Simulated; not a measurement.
```json
{"subject": "SnOs (built on the sites of a database entry of ZrRu): from the cell to its phonons", "lattice_ang": [[3.2539, 0.0, 0.0], [0.0, 3.2539, 0.0], [0.0, 0.0, 3.2539]], "atoms": [["Sn", 0.5, 0.5, 0.5], ["Os", 1.0, 1.0, 0.0]], "method": "DFT PBE, scalar-relativistic, plane waves, norm-conserving pseudopotentials", "program": "unnamed code", "settings_of_one_run": "cutoff 1006.82 eV, 12×12×12 k-mesh, 4×4×4 q-mesh, Methfessel-Paxton occupations, smearing width 0.15 eV", "cost": "2 runs, 11 min in all on 4 threads of Arm Neoverse V2, shared host (the runs of this entry)", "notes": "The structure was built from a prototype and need not be the compound’s stable phase. The program’s warnings: eigensolver not converged. With no gap, or one that is small against the smearing, the frequencies hang on the k mesh and the smearing, most of all near Kohn anomalies. Spin-orbit coupling is left out, which can matter for the heavy elements here. A phonon run warned that its eigensolver left some bands unconverged in a pass. The starting cell was built on a prototype and not taken from a measurement, so the phase need not exist. These are harmonic frequencies at zero temperature: anharmonic shifts, linewidths and thermal expansion are left out.", "results": {"space_group_within_0p01_a": "Pm-3m", "volume_per_atom": "17.2 Å³", "electronic_character": "no gap on this mesh", "highest_optical_mode_at_the_zone_centre_no_lo_to_term": "143 cm⁻¹", "lowest_optical_zone_centre_mode": "143 cm⁻¹", "lowest_mode_on_the_q_mesh_acoustic_modes_at_gamma_apart": "53.6 cm⁻¹", "highest_frequency_on_the_path_or_at_a_solved_wavevector": "232 cm⁻¹", "zero_point_energy_per_atom": "24.5 meV", "heat_capacity_at_300_k": "24.1 J/(mol atoms K)", "vibrational_entropy_at_300_k": "38.2 J/(mol atoms K)", "debye_temperature_second_moment": "256 K", "imaginary_modes_on_the_4x4x4_q_mesh": "none"}}
```

[Logs are printed without paths, hosts, clocks, repeated set-up lines and the standing remarks that a program may print on its own settings, such as how far it seeks lower states.]

[Hosts, paths, dates, database ids (printed as entryN), source tags and the programs' standing remarks are cut or masked in the printed files.]
